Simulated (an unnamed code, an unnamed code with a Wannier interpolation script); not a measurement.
**K2NaRhF6 (Fm-3m): what limits a Wannier interpolation of GW**

How do the Wannier model and the GW settings move the interpolated bands of K2NaRhF6 (Fm-3m)?

Program: the unnamed code. Level of theory: maximally localised Wannier functions, LDA, plane waves, PAW; PAW set soft_1. Results are calculated unless marked as measured.

### Step 1. The structure

It takes space group Fm-3m (No. 225, cubic). Conventional cell: a = 8.362 Å, b = 8.362 Å, c = 8.362 Å, α = 90.00°, β = 90.00°, γ = 90.00°. Nearest to K lie 12 F at 2.96 Å. Nearest to Na lie 6 F at 2.19 Å. Rh has 6 F at 1.99 Å nearest. Nearest to F lie 1 Rh at 1.99 Å and 1 Na at 2.19 Å and 4 K at 2.96 Å. Farther neighbours and most contacts between anions are not listed.

The cell and positions come from the Crystallography Open Database and are kept as given unless a step says otherwise.

### Step 2. Wannier model on 8×8×8

Localised functions give a small Hamiltonian that interpolates between mesh points at no cost.

input.yaml reads:

```yaml
crystal:
  lattice:
    - [0.0, 4.181, 4.181]
    - [4.181, 0.0, 4.181]
    - [4.181, 4.181, 0.0]
  atoms:
    - { symbol: K, position: [0.25, 0.25, 0.25] }
    - { symbol: K, position: [0.75, 0.75, 0.75] }
    - { symbol: Na, position: [0.5, 0.5, 0.5] }
    - { symbol: Rh, position: [0.0, 0.0, 0.0] }
    - { symbol: F, position: [0.762, 0.238, 0.238] }
    - { symbol: F, position: [0.238, 0.762, 0.238] }
    - { symbol: F, position: [0.238, 0.762, 0.762] }
    - { symbol: F, position: [0.762, 0.238, 0.762] }
    - { symbol: F, position: [0.238, 0.238, 0.762] }
    - { symbol: F, position: [0.762, 0.762, 0.238] }
kpoints:
  mp_grid: { grid: [4, 4, 4] }
hamiltonian:
  xc: lda
  pseudopotentials: { kind: paw, paw: { folder: soft_1 }, xc_functional: pbe }
scf:
  occupations: { method: fixed }
  n_extra_bands: 77
output:
  wannier:
    kmesh: [8, 8, 8]
    projections: [{ species: F, l: p, shell: 2 }, { species: Rh, l: d, shell: 4 }]
    minimise: true
    write_hr: true
    seedname: w
    conv_tol: 1.0e-06
    max_iter: 20000
    stability_check: false
    disentanglement:
      window: [-1.83, 10.07]
      frozen_window: [-1.83, 7.07]
      conv_tol: 1.0e-08
```

Run with:

```bash
dft run input.yaml --threads 4 --pin off --max-ram 18432MiB --backend cpu --events-out ev --progress --plain --runs-dir out
```

Numbers of over 12 decimals in the logs are rounded to 6 here.

What it wrote:

```text
scf.n_extra_bands = 77 over 43 filled bands (N_el = 86.0): the run solves 120 bands
Engine: dft, aarch64-unknown-linux-gnu
Pseudopotentials: kind: paw
Pseudopotential: K, paw, valence charge 9, recommended cutoff 420 eV (normal), soft_1/K.paw
Pseudopotential: Na, paw, valence charge 9, recommended cutoff 420 eV (normal), soft_1/Na.paw
Pseudopotential: Rh, paw, valence charge 17, recommended cutoff 420 eV (normal), soft_1/Rh.paw
Pseudopotential: F, paw, valence charge 7, recommended cutoff 420 eV (normal), soft_1/F.paw
Functional definition: SPW92
  exchange = slater_x
  correlation = pw_c
Crystal: 10 atoms, lattice volume = 146.174 Å³
Basis set: ecut = 420 eV, 2837 PW (Γ)
Bands: 120, of which v1, the nominal top of the filled ones, is band 43 counted from 1 (42 counted from 0)
Symmetry: 48 space group operations
Space group: Fm-3m (ITA 225), of the structure as read, at distance tolerance 5.3e-5 Å
k-points: 8 of 64
Non-local potential: K, projectors of the file, l = 0: 3, l = 1: 2, l = 2: 2
Non-local potential: Na, projectors of the file, l = 0: 3, l = 1: 2, l = 2: 1
Non-local potential: Rh, projectors of the file, l = 0: 3, l = 1: 2, l = 2: 2, l = 3: 1
Non-local potential: F, projectors of the file, l = 0: 2, l = 1: 2, l = 2: 1
PAW form: soft (Blöchl's): semilocal exchange-correlation on the pseudo side does not see the compensation charge
PAW frozen core: K, regenerated for the run's functional, and the local potential with it (the file was generated under x = pbe(κ = 0.804, μ = 0.219515), c = pbe(β = 0.066725))
PAW frozen core: Na, regenerated for the run's functional, and the local potential with it (the file was generated under x = pbe(κ = 0.804, μ = 0.219515), c = pbe(β = 0.066725))
PAW frozen core: Rh, regenerated for the run's functional, and the local potential with it (the file was generated under x = pbe(κ = 0.804, μ = 0.219515), c = pbe(β = 0.066725))
PAW frozen core: F, regenerated for the run's functional, and the local potential with it (the file was generated under x = pbe(κ = 0.804, μ = 0.219515), c = pbe(β = 0.066725))
PAW one-centre angular grid: K, 110 points (default); XC on 64 Gauss nodes
PAW one-centre angular grid: Na, 110 points (default); XC on 64 Gauss nodes
PAW one-centre angular grid: Rh, 590 points (default); XC on 64 Gauss nodes
PAW one-centre angular grid: F, 110 points (default); XC on 64 Gauss nodes
Initial density: superposition of atomic densities (chi_scale 0.1, normalization cell, long waves kept (reshape's long-wave potential 0.01 eV rms))
Initial wavefunctions: pseudopotential atomic-orbital guess
Functional: x = slater, c = lda
SCF iter   1: F=—  HF=-15518.148507 eV  |F-HF|=—  |Δ(HF+E_count)|=         —  Δρ=1.74e-1  dr2=3.38e1  ethr=3.10e-3  ⟨swp⟩=5.1  Hψ=3325  notcnv=0  defer=574
preconditioner: auto → Resta (q_TF=auto, 2.497 Å⁻¹)  ε∞=1.8  [insulator: Δε(μ)=1.680 eV  Ē_g=27.567 eV  n_scr=50 (ndim 8)  ℏωp=25.0 eV  f_vac=0.009  ε∞_Penn≈1.8]
SCF iter   2: F=—  HF=-15510.041835 eV  |F-HF|=—  |Δ(HF+E_count)|=    8.11e0  Δρ=9.96e-2  dr2=1.03e1  ethr=3.10e-3  ⟨swp⟩=3.0  Hψ=1519  notcnv=0  defer=576
SCF iter   3: F=—  HF=-15507.751660 eV  |F-HF|=—  |Δ(HF+E_count)|=    2.29e0  Δρ=2.98e-2  dr2=7.56e-1  ethr=3.10e-3  ⟨swp⟩=3.0  Hψ=1319  notcnv=0  defer=600
SCF iter   4: F=—  HF=-15507.506367 eV  |F-HF|=—  |Δ(HF+E_count)|=   2.45e-1  Δρ=9.80e-3  dr2=9.98e-2  ethr=8.79e-4  ⟨swp⟩=2.0  Hψ=1121  notcnv=0  defer=599
SCF iter   5: F=—  HF=-15507.481035 eV  |F-HF|=—  |Δ(HF+E_count)|=   2.53e-2  Δρ=2.48e-3  dr2=7.44e-3  ethr=1.16e-4  ⟨swp⟩=2.0  Hψ=1120  notcnv=0  defer=600
SCF iter   6: F=—  HF=-15507.480083 eV  |F-HF|=—  |Δ(HF+E_count)|=   9.52e-4  Δρ=6.65e-4  dr2=4.34e-4  ethr=8.65e-6  ⟨swp⟩=2.2  Hψ=633  notcnv=0  defer=600
SCF iter   7: F=—  HF=-15507.480121 eV  |F-HF|=—  |Δ(HF+E_count)|=   3.85e-5  Δρ=1.57e-4  dr2=2.88e-5  ethr=5.05e-7  ⟨swp⟩=2.0  Hψ=576  notcnv=0  defer=564
SCF iter   8: F=—  HF=-15507.480122 eV  |F-HF|=—  |Δ(HF+E_count)|=   2.76e-7  Δρ=1.88e-5  dr2=3.44e-7  ethr=3.35e-8  ⟨swp⟩=2.0  Hψ=553  notcnv=0  defer=561
SCF iter   9: F=-15507.480122 eV  HF=-15507.480122 eV  |F-HF|=1.46e-8  |Δ(HF+E_count)|=   1.37e-7  Δρ=4.43e-6  dr2=2.05e-8  ethr=1.16e-10  ⟨swp⟩=13.1  Hψ=7183  notcnv=0
SCF 1 converged in 9 iterations: F = -15507.480122 eV  dr2 = 2.05e-8
[...]
NSCF: frozen V_eff on 32 k-points
the Wannier pass solved 32 of the 512 points of its mesh, and has the states at the others by symmetry: states obtained by the crystal's operations at points that were solved too leave a residual of 5.77e-13 eV (read by the count's bands and the next), within 5.56e-6 eV
SCF converged after 9 iterations
Free energy (F): -15507.480122 eV
Harris-Foulkes:  -15507.480122 eV  (|F-HF|=1.46e-8)
Internal energy: -15507.480122 eV  (E = F + TS)
E sigma→0 (E₀):  -15507.480122 eV
Fermi energy:    4.788714 eV
--- Per-component energies (eV) ---
  E_band       = -927.919431
  E_kinetic    = 2329.703219
  E_local      = -8923.641235  (includes V_loc(G=0)·N_el)
  E_nonlocal   = 1151.084580
  E_hartree    = 3307.192709
  E_xc         = -952.362653
  E_vxc        = -1209.612075  (∫ρ·V_xc dr)
  E_paw        = -6388.758169  (= ΣΔE_a)
  E_vpaw       = -889.842968  (= ΣTr[D̂ρ^β])
  E_aug_tail   = 0.003799  (compensation charges beyond the density's cutoff)
  E_ewald      = -6032.660255
  E_core_change = 1.957883  (= ΣΔE_core)
  E_smearing   = -0.000000  (= −TS)
  E_closure    = 0.000000  (closes the sum)
  Σ components = -15507.480122   (vs F -15507.480122, Δ=0.00e0)
--- Band table (eV; the first three rows and the last of 8) ---
  k-point 0: bands = [... 39 lower, 1.8429, 4.5688, 4.5688, 4.5688, 7.0322, 7.0322, 8.6289, 11.7306, ... 73 higher]
  k-point 1: bands = [... 39 lower, 1.7730, 4.6024, 4.6304, 4.6304, 6.9862, 6.9862, 9.3127, 12.0486, ... 73 higher]
  k-point 2: bands = [... 39 lower, 1.6650, 4.6296, 4.6849, 4.6849, 6.9449, 6.9449, 10.7211, 10.9431, ... 73 higher]
  k-point 7: bands = [... 39 lower, 1.6413, 4.6689, 4.6689, 4.7887, 6.6932, 6.9785, 11.7370, 11.7370, ... 73 higher]
Wannier search: line search 1 of at most 20000: gauge-dependent spread (as the search counts it) 0.1784049 Å², largest recent change 5.6e-2 Å² against conv_tol 1.0e-6 Å², 0 stops escaped
```

The job ended after 54 s (4 threads of Arm Neoverse V1, shared host; peak memory 3.7 GiB; 3 min of CPU time).

This step gave:

| Property | Result |
| --- | --- |
| gauge-invariant spread | 15.18 Å² |
| diagonal spread | 8.59e-6 Å² |
| off-diagonal spread | 0.1281 Å² |
| total spread | 15.30 Å² |
| least projectability | 0.8500 |
| localisation steps | 34 |
| disentanglement steps | 3 |
| r.m.s. interpolation error | 5.32e-5 eV |
| r.m.s. error near the gap | 4.14e-5 eV |

Near the gap the model misses directly solved bands by 0.0 meV r.m.s. and by 0 meV at most in the window tested. This tests the starting bands, not the corrections carried with them.

### Step 3. Wannier model on 4×4×4

input.yaml: that of step 2 with these lines changed.

```diff
@@ -26,3 +26,3 @@
   wannier:
-    kmesh: [8, 8, 8]
+    kmesh: [4, 4, 4]
     projections: [{ species: F, l: p, shell: 2 }, { species: Rh, l: d, shell: 4 }]
```

What it wrote:

```text
[...]
Crystal: 10 atoms, lattice volume = 146.174 Å³
Basis set: ecut = 420 eV, 2837 PW (Γ)
Bands: 120, of which v1, the nominal top of the filled ones, is band 43 counted from 1 (42 counted from 0)
Symmetry: 48 space group operations
[...]
k-points: 8 of 64
[...]
SCF iter   1: F=—  HF=-15518.148507 eV  |F-HF|=—  |Δ(HF+E_count)|=         —  Δρ=1.74e-1  dr2=3.38e1  ethr=3.10e-3  ⟨swp⟩=5.1  Hψ=3325  notcnv=0  defer=574
[...]
SCF iter   9: F=-15507.480122 eV  HF=-15507.480122 eV  |F-HF|=1.46e-8  |Δ(HF+E_count)|=   1.37e-7  Δρ=4.43e-6  dr2=2.05e-8  ethr=1.16e-10  ⟨swp⟩=13.1  Hψ=7183  notcnv=0
SCF 1 converged in 9 iterations: F = -15507.480122 eV  dr2 = 2.05e-8
[...]
NSCF: frozen V_eff on 11 k-points
[...]
SCF converged after 9 iterations
Free energy (F): -15507.480122 eV
[...]
Internal energy: -15507.480122 eV  (E = F + TS)
E sigma→0 (E₀):  -15507.480122 eV
Fermi energy:    4.788714 eV
[...]
--- Band table (eV; the first three rows and the last of 8) ---
  k-point 0: bands = [... 39 lower, 1.8429, 4.5688, 4.5688, 4.5688, 7.0322, 7.0322, 8.6289, 11.7306, ... 73 higher]
  k-point 1: bands = [... 39 lower, 1.7730, 4.6024, 4.6304, 4.6304, 6.9862, 6.9862, 9.3127, 12.0486, ... 73 higher]
  k-point 2: bands = [... 39 lower, 1.6650, 4.6296, 4.6849, 4.6849, 6.9449, 6.9449, 10.7211, 10.9431, ... 73 higher]
  k-point 7: bands = [... 39 lower, 1.6413, 4.6689, 4.6689, 4.7887, 6.6932, 6.9785, 11.7370, 11.7370, ... 73 higher]
[...]
```

Wall time 13 s (4 threads); peak memory 0.77 GiB; 47 s of CPU time.

This step gave:

- gauge-invariant spread: 14.91 Å²
- diagonal spread: 6.44e-6 Å²
- off-diagonal spread: 0.1486 Å²
- total spread: 15.06 Å²
- least projectability: 0.8500
- localisation steps: 15
- disentanglement steps: 3
- r.m.s. interpolation error: 8.98e-5 eV
- r.m.s. error near the gap: 7.12e-5 eV

Near the gap the model misses directly solved bands by 0.1 meV r.m.s. and by 0 meV at most in the window tested. This tests the starting bands, not the corrections carried with them.

Frozen up to 2.28 eV; above it the model need not follow the bands. Electronic bands along the path, in eV, zero at the valence-band top; v1 is the highest filled band, c1 the lowest empty one:

| point | v4 | v3 | v2 | v1 | c1 | c2 |
| --- | --- | --- | --- | --- | --- | --- |
| Γ | -2.95 | -0.22 | -0.22 | -0.22 | 2.24 | 2.24 |
| halfway | -2.95 | -0.23 | -0.11 | -0.11 | 2.05 | 2.25 |
| X | -2.96 | -0.24 | 0.00 | 0.00 | 1.78 | 2.25 |
| halfway | -2.98 | -0.23 | -0.01 | -0.01 | 1.81 | 2.24 |
| U | -3.05 | -0.18 | -0.04 | -0.03 | 1.90 | 2.21 |
| jump to K | -3.05 | -0.18 | -0.04 | -0.03 | 1.90 | 2.21 |
| halfway | -3.04 | -0.17 | -0.14 | -0.13 | 2.16 | 2.17 |
| Γ | -2.95 | -0.22 | -0.22 | -0.22 | 2.24 | 2.24 |
| halfway | -3.02 | -0.19 | -0.16 | -0.16 | 2.20 | 2.20 |
| L | -3.12 | -0.16 | -0.10 | -0.10 | 2.16 | 2.16 |
| halfway | -3.14 | -0.13 | -0.11 | -0.05 | 2.03 | 2.17 |
| W | -3.15 | -0.12 | -0.12 | 0.00 | 1.90 | 2.19 |
| halfway | -3.01 | -0.21 | -0.03 | 0.00 | 1.84 | 2.23 |
| X | -2.96 | -0.24 | 0.00 | 0.00 | 1.78 | 2.25 |

The same for Kohn-Sham, solved directly:

| point | v4 | v3 | v2 | v1 | c1 | c2 |
| --- | --- | --- | --- | --- | --- | --- |
| Γ | -2.95 | -0.22 | -0.22 | -0.22 | 2.24 | 2.24 |
| X | -2.96 | -0.24 | 0.00 | 0.00 | 1.78 | 2.25 |
| U | -3.05 | -0.18 | -0.04 | -0.03 | 1.90 | 2.21 |
| K | -3.05 | -0.18 | -0.04 | -0.03 | 1.90 | 2.21 |
| Γ | -2.95 | -0.22 | -0.22 | -0.22 | 2.24 | 2.24 |
| L | -3.12 | -0.16 | -0.10 | -0.10 | 2.16 | 2.16 |
| W | -3.15 | -0.12 | -0.12 | 0.00 | 1.90 | 2.19 |
| X | -2.96 | -0.24 | 0.00 | 0.00 | 1.78 | 2.25 |

### Step 4. A faulty Wannier input

input.yaml: that of step 3 with these lines changed.

```diff
@@ -36,3 +36,3 @@
       window: [-1.83, 10.07]
-      frozen_window: [-1.83, 7.07]
+      frozen_window: [-1.83, 9.57]
       conv_tol: 1.0e-08
```

What it wrote:

```text
scf.n_extra_bands = 77 over 43 filled bands (N_el = 86.0): the run solves 120 bands
Engine: dft, aarch64-unknown-linux-gnu
Pseudopotentials: kind: paw
Pseudopotential: K, paw, valence charge 9, recommended cutoff 420 eV (normal), soft_1/K.paw
Pseudopotential: Na, paw, valence charge 9, recommended cutoff 420 eV (normal), soft_1/Na.paw
Pseudopotential: Rh, paw, valence charge 17, recommended cutoff 420 eV (normal), soft_1/Rh.paw
Pseudopotential: F, paw, valence charge 7, recommended cutoff 420 eV (normal), soft_1/F.paw
Functional definition: SPW92
  exchange = slater_x
  correlation = pw_c
Crystal: 10 atoms, lattice volume = 146.174 Å³
Basis set: ecut = 420 eV, 2837 PW (Γ)
Bands: 120, of which v1, the nominal top of the filled ones, is band 43 counted from 1 (42 counted from 0)
Symmetry: 48 space group operations
Space group: Fm-3m (ITA 225), of the structure as read, at distance tolerance 5.3e-5 Å
k-points: 8 of 64
Non-local potential: K, projectors of the file, l = 0: 3, l = 1: 2, l = 2: 2
Non-local potential: Na, projectors of the file, l = 0: 3, l = 1: 2, l = 2: 1
Non-local potential: Rh, projectors of the file, l = 0: 3, l = 1: 2, l = 2: 2, l = 3: 1
Non-local potential: F, projectors of the file, l = 0: 2, l = 1: 2, l = 2: 1
PAW form: soft (Blöchl's): semilocal exchange-correlation on the pseudo side does not see the compensation charge
PAW frozen core: K, regenerated for the run's functional, and the local potential with it (the file was generated under x = pbe(κ = 0.804, μ = 0.219515), c = pbe(β = 0.066725))
[...]
SCF converged after 9 iterations
Free energy (F): -15507.480122 eV
Harris-Foulkes:  -15507.480122 eV  (|F-HF|=1.46e-8)
Internal energy: -15507.480122 eV  (E = F + TS)
E sigma→0 (E₀):  -15507.480122 eV
Fermi energy:    4.788714 eV
--- Per-component energies (eV) ---
  E_band       = -927.919431
  E_kinetic    = 2329.703219
  E_local      = -8923.641235  (includes V_loc(G=0)·N_el)
  E_nonlocal   = 1151.084580
  E_hartree    = 3307.192709
  E_xc         = -952.362653
  E_vxc        = -1209.612075  (∫ρ·V_xc dr)
  E_paw        = -6388.758169  (= ΣΔE_a)
  E_vpaw       = -889.842968  (= ΣTr[D̂ρ^β])
  E_aug_tail   = 0.003799  (compensation charges beyond the density's cutoff)
  E_ewald      = -6032.660255
  E_core_change = 1.957883  (= ΣΔE_core)
  E_smearing   = -0.000000  (= −TS)
  E_closure    = 0.000000  (closes the sum)
  Σ components = -15507.480122   (vs F -15507.480122, Δ=0.00e0)
--- Band table (eV; the first three rows and the last of 8) ---
  k-point 0: bands = [... 39 lower, 1.8429, 4.5688, 4.5688, 4.5688, 7.0322, 7.0322, 8.6289, 11.7306, ... 73 higher]
  k-point 1: bands = [... 39 lower, 1.7730, 4.6024, 4.6304, 4.6304, 6.9862, 6.9862, 9.3127, 12.0486, ... 73 higher]
  k-point 2: bands = [... 39 lower, 1.6650, 4.6296, 4.6849, 4.6849, 6.9449, 6.9449, 10.7211, 10.9431, ... 73 higher]
  k-point 7: bands = [... 39 lower, 1.6413, 4.6689, 4.6689, 4.7887, 6.6932, 6.9785, 11.7370, 11.7370, ... 73 higher]
WARN: one of the run's output files is refused, and neither it nor the files that depend on it are written in full: <dir> frozen window holds 24 > num_wann = 23 bands at ik = 0 (ik counts from 0, the k-points of the .win, .mmn and .eig files from 1)
Error: <dir> frozen window holds 24 > num_wann = 23 bands at ik = 0 (ik counts from 0, the k-points of the .win, .mmn and .eig files from 1)
```

Elapsed: 12 s, on 4 threads; peak memory 0.77 GiB.

The run ended with an error after its SCF cycle had converged; no result of it is taken.

The program's message: “Error: <dir> frozen window holds 24 > num_wann = 23 bands at ik = 0 (ik counts from 0, the k-points of the .win, .mmn and .eig files from 1)”

The fault put into this input: a frozen window with more states than functions.

### Step 5. G0W0: 4×4×4 mesh, 609 empty bands, screening to 150 eV, PAW set soft_1 files

G0W0 replaces the xc potential by the self-energy, built once from these orbitals. Only a window of levels is corrected, while the sums run over the empty bands that the input names.

This step: G0W0 on LDA, plane waves, PAW; PAW set soft_1.

input.yaml, the sections that differ from step 4:

```yaml
scf:
  occupations: { method: fixed }
gw:
  n_empty_bands: 609
  ecut_chi: 150.0
  qp_bands: [v21, c2]
  screening: { model: contour_deformation }
# crystal, kpoints, hamiltonian: as in step 4
# output: removed
```

What it wrote:

```text
[...]
Crystal: 10 atoms, lattice volume = 146.174 Å³
Basis set: ecut = 420 eV, 2837 PW (Γ)
Bands: 53, of which v1, the nominal top of the filled ones, is band 43 counted from 1 (42 counted from 0)
Symmetry: 48 space group operations
[...]
k-points: 8 of 64
[...]
7    38      1.3218   -30.8953     6.1831   -22.9084  0.7498    -0.5824    -0.4819  root ?
[...]
7    42      4.6689   -32.6727     4.7385   -26.5861  0.7679     3.2613     3.3208  root
     7    43      4.7887   -33.0958     4.7892   -26.9492  0.7691     3.3803     3.4313  root
     7    44      6.6932   -20.4960    -4.3210   -27.1436  0.7857     9.0643     9.0197  root
     7    45      6.9785   -21.4726    -4.2052   -28.1389  0.7784     9.3905     9.4396  root
[key lines of the parts left out:]
SCF converged after 10 iterations
Free energy (F): -15507.480122 eV
Fermi energy:    4.788702 eV
```

Run time: 21 min. Hardware: 4 threads; peak memory 2.8 GiB.

The G0W0 gap on the mesh is 5.450 eV.

[end of part 1 of 2]

[Paths, hosts, dates, memory and timing lines, banners, echoed tables and standing remarks are left out of the program output.]

[Logs are printed without paths, hosts, clocks, repeated set-up lines and the standing remarks that a program may print on its own settings, such as how far it seeks lower states.]

[Runs of the session that timed out or met a known fault of the program may be left out.]

[Hosts, paths, dates, database ids (printed as entryN), source tags and the programs' standing remarks are cut or masked in the printed files.]
